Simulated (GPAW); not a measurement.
## Core-hole calculation of the As K edge in zinc-blende (GaAs)₁₋ₓ(InAs)ₓ at x = 0.125

Aim: the As K edge in zinc-blende (GaAs)₁₋ₓ(InAs)ₓ at x = 0.125, one member of a composition series.

Main program and level: GPAW 26.7.0; X-ray absorption from dipole matrix elements to empty bands, plane-wave PAW LDA.

### Step 1. Set-up

The cell holds 16 atoms: 7 Ga, 8 As and 1 In. Its edges and angles: a = 8.066 Å, b = 8.066 Å, c = 8.066 Å, α = 60.0°, β = 60.0°, γ = 60.0°. 16-atom zinc-blende cell, 1 of 8 Ga sites taken by In at random, lattice constants typed for the ends and interpolated (Vegard).

### Step 2. Relaxation

Bond lengths around the absorber set the edge shape, so the atoms are relaxed before any spectrum.

Contents of relax.py:

```python
import numpy as np
from ase import Atoms
from ase.parallel import parprint, paropen
from gpaw import GPAW, PW, FermiDirac, Mixer, MixerDif, setup_paths
from ase.optimize import BFGS

atoms = Atoms('GaAsGaAsInAsGaAsGaAsGaAsGaAsGaAs',
    cell=[[0, 5.703625, 5.703625],
     [5.703625, 0, 5.703625],
     [5.703625, 5.703625, 0]],
    scaled_positions=[[0.00308, 0.997305, 0.9968],
     [0.127536, 0.125219, 0.122643],
     [0.001684, 0.99903, 0.497592],
     [0.120753, 0.125826, 0.621233],
     [0.001852, 0.502488, 0.998337],
     [0.123494, 0.627129, 0.124711],
     [0.000776, 0.502, 0.502433],
     [0.125032, 0.625468, 0.627956],
     [0.501005, 0.99687, 0.998466],
     [0.626642, 0.126015, 0.127751],
     [0.501995, 0.002737, 0.501299],
     [0.625811, 0.125249, 0.626313],
     [0.49913, 0.500825, 0.997047],
     [0.626383, 0.627596, 0.127273],
     [0.49894, 0.4985, 0.501901],
     [0.625601, 0.621725, 0.620655]],
    pbc=True)
atoms.calc = GPAW(legacy_gpaw=True, mode=PW(400, force_complex_dtype=True), xc='LDA', setups={},
    kpts={'size': (3, 3, 3), 'gamma': True}, occupations=FermiDirac(0.08),
    charge=0, mixer=Mixer(0.1, 5, 50), maxiter=150,
    convergence={'density': 0.0001, 'eigenstates': 1e-6}, txt='relax.txt')
steps = []
opt = BFGS(atoms, logfile='-')
opt.attach(lambda: steps.append([atoms.get_potential_energy(), float(np.linalg.norm(atoms.get_forces(), axis=1).max())]))
done = opt.run(fmax=0.05, steps=30)
out = dict(done=bool(done), steps=steps, frac=atoms.get_scaled_positions().tolist())
import json
with paropen('out.json', 'w') as f:
    json.dump(out, f)
```

The run is started by

```console
OMP_NUM_THREADS=1 mpirun -n 4 gpaw python relax.py
```

Numbers of over 12 decimals in the logs are rounded to 6 here.

Log:

```text
Input parameters:
  convergence: {density: 0.0001,
                eigenstates: 1e-06}
  kpts: {gamma: True,
         size: (3, 3, 3)}
  maxiter: 150
  mixer: {backend: pulay,
          beta: 0.1,
          method: separate,
          nmaxold: 5,
          weight: 50}
  mode: {ecut: 400.0,
         force_complex_dtype: True,
         name: pw}
  occupations: {fixmagmom: False,
                name: fermi-dirac,
[...]
Forces in eV/Ang:
[...]
14 Ga    0.01312    0.02559    0.01864
 15 As    0.00825    0.01267   -0.00722
Step     Time          Energy          fmax
BFGS:    0 01:57:48      -75.697651        1.637436
BFGS:    1 01:58:10      -75.832187        1.194424
BFGS:    2 01:58:33      -76.035188        0.158050
BFGS:    3 01:58:49      -76.038271        0.120201
BFGS:    4 01:59:02      -76.039843        0.094420
BFGS:    5 01:59:20      -76.041268        0.048597
[key lines of the parts left out:]
Converged after 8 iterations.
Dipole moment: (-27.231433, -25.515582, -27.654083) |e|*Ang
Free energy:    -76.041268
Fermi level: 4.76677
```

Elapsed: 2.2 min, on 4 MPI ranks of Arm Neoverse V2, shared host; peak memory 0.33 GiB; 8.9 min of CPU time.

In 5 steps the energy fell by 343 meV (energies extrapolated to zero smearing) and the largest force to 0.049 eV/Å. Atom 14 (As; the text counts from 1, the script from 0) is among those that moved most, by 0.11 Å.

### Step 3. The field without a hole

The ground state comes first: it tells whether the system has a gap, which decides how the excited electron is treated.

Contents of scf.py:

```python
import numpy as np
from ase import Atoms
from ase.parallel import parprint, paropen
from gpaw import GPAW, PW, FermiDirac, Mixer, MixerDif, setup_paths
from gpaw.test import gen
setup_paths.insert(0, '.')
gen('As', name='nch1s', xcname='LDA', corehole=(1, 0, 0), write_xml=True)
from gpaw.mpi import world
world.barrier()

atoms = Atoms('GaAsGaAsInAsGaAsGaAsGaAsGaAsGaAs',
    cell=[[0, 5.703625, 5.703625],
     [5.703625, 0, 5.703625],
     [5.703625, 5.703625, 0]],
    scaled_positions=[[0.0009024, 0.0005325, 0.9971883],
     [0.131025, 0.1116175, 0.1265148],
     [0.0009853, 0.0004504, 0.4965604],
     [0.1251472, 0.1258207, 0.6224609],
     [0.0004426, 0.5002859, 0.001393],
     [0.1303804, 0.6300244, 0.1302914],
     [0.0000652, 0.50074, 0.5009219],
     [0.1295756, 0.6298917, 0.6124201],
     [0.5015764, 0.9996222, 0.0011191],
     [0.6258682, 0.125566, 0.1253635],
     [0.4998924, 0.0005721, 0.5008384],
     [0.6261057, 0.1242805, 0.6257935],
     [0.5009396, 0.5008234, 0.9983206],
     [0.6117433, 0.6290266, 0.1296642],
     [0.4999655, 0.4990089, 0.5000062],
     [0.6251037, 0.6256815, 0.6235806]],
    pbc=True)
atoms.calc = calc = GPAW(legacy_gpaw=True, mode=PW(400, force_complex_dtype=True), xc='LDA', setups={1: 'nch1s'},
    kpts={'size': (3, 3, 3), 'gamma': True}, occupations=FermiDirac(0.05),
    charge=0, mixer=Mixer(0.1, 5, 50), maxiter=150,
    convergence={'density': 0.0001, 'eigenstates': 1e-6}, txt='scf.txt')
energy = atoms.get_potential_energy() + calc.get_reference_energy()
ef = calc.get_fermi_level()
out = dict(energy=energy, fermi=ef, forces=atoms.get_forces().tolist())
parprint(f'all-electron energy {energy:.4f} eV, Fermi level {ef:.4f} eV')
ev = np.array([[calc.get_eigenvalues(k, s) for k in range(len(calc.get_ibz_k_points()))] for s in range(calc.get_number_of_spins())])
out['homo'], out['lumo'], out['counts'] = ev[ev < ef].max(), ev[ev > ef].min(), sorted(set((ev < ef).sum((0, 2)).tolist()))
out['filled'] = (ev[:, 0] < ef).sum(1).tolist()
import json
with paropen('out.json', 'w') as f:
    json.dump(out, f)
```

The run is started by

```console
OMP_NUM_THREADS=1 mpirun -n 4 gpaw python scf.py
```

Log:

```text
Input parameters:
  convergence: {density: 0.0001,
                eigenstates: 1e-06}
  kpts: {gamma: True,
         size: (3, 3, 3)}
  maxiter: 150
  mixer: {backend: pulay,
          beta: 0.1,
          method: separate,
          nmaxold: 5,
          weight: 50}
  mode: {ecut: 400.0,
         force_complex_dtype: True,
         name: pw}
  occupations: {fixmagmom: False,
                name: fermi-dirac,
                width: 0.05}
  setups: {1: nch1s}

Initialize ...

[... PAW data sets ...]

Reference energy: -1020849.945724  # eV

Spin-paired calculation

[... convergence settings ...]
Symmetries present (total): 1
  [... symmetry matrices ...]

27 k-points: 3 x 3 x 3 Monkhorst-Pack grid
14 k-points in the irreducible part of the Brillouin zone
       k-points in crystal coordinates                weights
   0:     0.00000000    0.00000000    0.00000000          1/27
   1:     0.00000000    0.00000000    0.33333333          2/27
   2:     0.00000000    0.33333333   -0.33333333          2/27
   3:     0.00000000    0.33333333    0.00000000          2/27
   4:     0.00000000    0.33333333    0.33333333          2/27
   5:     0.33333333   -0.33333333   -0.33333333          2/27
   6:     0.33333333   -0.33333333    0.00000000          2/27
   7:     0.33333333   -0.33333333    0.33333333          2/27
   8:     0.33333333    0.00000000   -0.33333333          2/27
   9:     0.33333333    0.00000000    0.00000000          2/27
          ...
  13:     0.33333333    0.33333333    0.33333333          2/27

Wave functions: Plane wave expansion
  Cutoff energy: 400.000 eV
  Number of coefficients (min, max): 6726, 6748
  Pulay-stress correction: 0.000000 eV/Ang^3 (de/decut=0.000000)
  Using FFTW library
  Wavefunction extrapolation:
    Improved wavefunction reuse through dual PAW basis

Occupation numbers: Fermi-Dirac:
  width: 0.0500  # eV

Eigensolver
   Davidson(niter=2)

Densities:
  Coarse grid: 40*40*40 grid
  Fine grid: 80*80*80 grid
  Total Charge: 0.000000

Density mixing:
  Method: separate
  Backend: pulay
  Linear mixing parameter: 0.1
  old densities: 5
  Width of damping distribution: 1.1
  Damping of long wavelength oscillations: 50

[... Hamiltonian set-up ...]
Number of atoms: 16
Number of atomic orbitals: 69
Number of bands in calculation: 49
Number of valence electrons: 74
Bands to converge: occupied

... initialized

Initializing position-dependent things.

Density initialized from atomic densities
Creating initial wave functions:
  49 bands from LCAO basis set

                          As
                   Ga         Ga
                 As
                     Ga
                   As
          As            As
              Ga
               As
                   Ga
                 As
           In        Ga
        As
            Ga

Atomic positions and initial magnetic moments

Positions:
   0 Ga     5.690625    5.692735    0.008184    ( 0.0000,  0.0000,  0.0000)
   1 As     1.358217    1.468910    1.383942    ( 0.0000,  0.0000,  0.0000)
   2 Ga     2.834763    2.837814    0.008189    ( 0.0000,  0.0000,  0.0000)
   3 As     4.267918    4.264076    1.431427    ( 0.0000,  0.0000,  0.0000)
   4 In     2.861388    0.010470    2.855968    ( 0.0000,  0.0000,  0.0000)
   5 As     4.336556    1.486774    4.337064    ( 0.0000,  0.0000,  0.0000)
   6 Ga     5.713104    2.857443    2.856405    ( 0.0000,  0.0000,  0.0000)
[...]
13 As     4.327288    4.228710    7.076886    ( 0.0000,  0.0000,  0.0000)
  14 Ga     5.698007    5.703464    5.697775    ( 0.0000,  0.0000,  0.0000)
  15 As     7.125323    7.122027    7.134010    ( 0.0000,  0.0000,  0.0000)

Unit cell:
           periodic     x           y           z      points  spacing
  1. axis:    yes    0.000000    5.703625    5.703625    40     0.1646
  2. axis:    yes    5.703625    0.000000    5.703625    40     0.1646
  3. axis:    yes    5.703625    5.703625    0.000000    40     0.1646

  Lengths:   8.066144   8.066144   8.066144
  Angles:   60.000000  60.000000  60.000000

Effective grid spacing dv^(1/3) = 0.1797

iter:   1   -77.283433
iter:   2   -76.890526   -2.27  -0.92
iter:   3   -76.158947   -1.63  -0.98
iter:   4   -76.095357   -3.13  -1.44
iter:   5   -76.066423   -2.57  -1.58
iter:   6   -76.049381   -2.94  -2.12
iter:   7   -76.040719c  -4.52  -2.09
iter:   8   -76.034861c  -3.65  -2.24
iter:   9   -76.035657c  -4.12  -2.62
iter:  10   -76.033717c  -4.56  -2.62
iter:  11   -76.033713c  -5.56  -3.49
iter:  12   -76.033697c  -6.39c -3.64
iter:  13   -76.033697c  -6.78c -3.72
iter:  14   -76.033703c  -7.01c -3.93
iter:  15   -76.033697c  -6.91c -4.03c

Converged after 15 iterations.

Dipole moment: (-27.225944, -25.507220, -27.648761) |e|*Ang

Energy contributions relative to reference atoms: (reference = -1020849.945724)

Kinetic:       +205.757118
Potential:     -184.305498
External:        +0.000000
XC:             -97.932476
Entropy (-ST):   -0.006329
Local:           +0.450323
SIC:             +0.000000
--------------------------
Free energy:    -76.036862
Extrapolated:   -76.033697

Showing only first 2 kpts
 Kpt  Band  Eigenvalues  Occupancy
  0    35      4.63139    1.77297
  0    36      4.63256    1.76826
  0    37      4.76790    0.67486
  0    38      5.40699    0.00000

  1    35      4.27822    1.99978
  1    36      4.27978    1.99977
  1    37      5.63564    0.00000
  1    38      6.04090    0.00000

Fermi level: 4.73416

Gap: 0.135 eV
Transition (v -> c):
  (s=0, k=0, n=36, [0.00, 0.00, 0.00]) -> (s=0, k=0, n=37, [0.00, 0.00, 0.00])
No difference between direct/indirect transitions

Forces in eV/Ang:
  0 Ga    0.00764   -0.00150   -0.01623
  1 As    0.03401   -0.00540    0.02182
  2 Ga    0.03726    0.02567   -0.00008
  3 As    0.00654    0.01617   -0.00370
  4 In   -0.00325   -0.00676    0.00453
  5 As   -0.03096   -0.03724   -0.01105
  6 Ga   -0.01543   -0.01471   -0.01412
[...]
13 As   -0.00918    0.01981    0.03950
 14 Ga    0.01319    0.02160    0.01873
 15 As    0.00827    0.01271   -0.00728
Scalar-relativistic atomic LDA calculation for As (Arsenic, Z=33)
Core hole in 1s state (1s occupation: 2.0)
600 radial gridpoints.
|------------------------------------------------|
|------------------------------------------------|
[... the atom generator's iteration count ...]

Energy contributions:
-------------------------
Kinetic:    +2298.810624
XC:           -80.495842
Potential:  -4475.454781
-------------------------
Total:      -2257.139999

state      eigenvalue         ekin         rmax
-----------------------------------------------
1s^2.0 :  -429.649646   549.714764        0.030
2s^2.0 :   -54.524652   106.313752        0.170
2p^6.0 :   -47.885737   103.662753        0.136
3s^2.0 :    -6.960589    24.669262        0.522
3p^6.0 :    -4.903404    22.221985        0.521
3d^10.0:    -1.502997    17.049353        0.475
4s^2.0 :    -0.539904     3.098002        1.606
4p^3.0 :    -0.196323     1.805704        1.971
-----------------------------------------------
(units: Bohr and Hartree)

Generating PAW setup
Kinetic energy of the core from tauc = 2313.918695
Cutoffs:
rc(s)=2.000
rc(p)=2.000
rc(d)=2.000
rc(vbar)=1.800
rc(comp)=2.000
rc(nct)=2.000

Kinetic energy of the core states: 2287.197508
Charge: 0.0
Core electrons: 28.0
Valence electrons: 5.0
Pseudo-core charge: 1.220635
Shape function alpha=2.500
Pseudo-electron charge 6.693983
state    eigenvalue         norm
--------------------------------
4s(2) :    -0.539904     1.201804
*s    :     0.460096
4p(3) :    -0.196323     1.023247
*p    :     0.803677
*d    :     0.000000
--------------------------------

Diagonalizing with gridspacing h=0.050

state   all-electron     PAW
-------------------------------
4s:      -0.539904    -0.540221
4p:      -0.196323    -0.196570
*d:                    0.036990
*f:                    0.071517
-------------------------------
all-electron energy -1020925.9794 eV, Fermi level 4.7342 eV
```

It took 37 s on 4 MPI ranks; peak memory 0.33 GiB; 2.5 min of CPU time.

The mesh shows a gap of only 0.14 eV, so the system is treated as a metal and the core electron is put at the Fermi level (neutral cell).

### Step 4. Reference energy of the cell

The photon energy needs a difference of total energies, so the cell and mesh of the coming hole run are first run without a hole.

Edit scf.py of step 3 so:

```diff
@@ -32,3 +32,3 @@
 atoms.calc = calc = GPAW(legacy_gpaw=True, mode=PW(400, force_complex_dtype=True), xc='LDA', setups={1: 'nch1s'},
-    kpts={'size': (3, 3, 3), 'gamma': True}, occupations=FermiDirac(0.05),
+    kpts={'size': (3, 3, 3), 'gamma': True}, occupations=FermiDirac(0.1),
     charge=0, mixer=Mixer(0.1, 5, 50), maxiter=150,
```

Log:

```text
Input parameters:
  convergence: {density: 0.0001,
                eigenstates: 1e-06}
  kpts: {gamma: True,
         size: (3, 3, 3)}
  maxiter: 150
  mixer: {backend: pulay,
          beta: 0.1,
          method: separate,
          nmaxold: 5,
          weight: 50}
  mode: {ecut: 400.0,
         force_complex_dtype: True,
         name: pw}
  occupations: {fixmagmom: False,
                name: fermi-dirac,
[...]
4s(2) :    -0.539904     1.201804
*s    :     0.460096
4p(3) :    -0.196323     1.023247
*p    :     0.803677
*d    :     0.000000
--------------------------------

Diagonalizing with gridspacing h=0.050

state   all-electron     PAW
-------------------------------
4s:      -0.539904    -0.540221
4p:      -0.196323    -0.196570
*d:                    0.036990
*f:                    0.071517
-------------------------------
all-electron energy -1020925.9806 eV, Fermi level 4.7971 eV
[key lines of the parts left out:]
Converged after 15 iterations.
Dipole moment: (-27.229849, -25.514146, -27.652681) |e|*Ang
Free energy:    -76.044977
Fermi level: 4.79713
```

Elapsed: 38 s, on 4 MPI ranks; peak memory 0.33 GiB.

Reference energy: -1020925.981 eV with the cores included.

(Continued in part 2 of 3.)

[Banner, clock and machine lines of the logs are left out without a mark of their own.]

[Logs are printed without paths, hosts, clocks, repeated set-up lines and the standing remarks that a program may print on its own settings, such as how far it seeks lower states.]

[Hosts, paths, dates, database ids (printed as entryN), source tags and the programs' standing remarks are cut or masked in the printed files.]

[Lists of maxima count a maximum above −3 eV only where it reaches 4 % of the highest in the window and stands out from its surroundings by 2 % of it (1.5 % where it reaches 55 %); shoulders and weaker maxima are passed over, and of the rest the first, up to two pre-edge ones and the few strongest are named.]
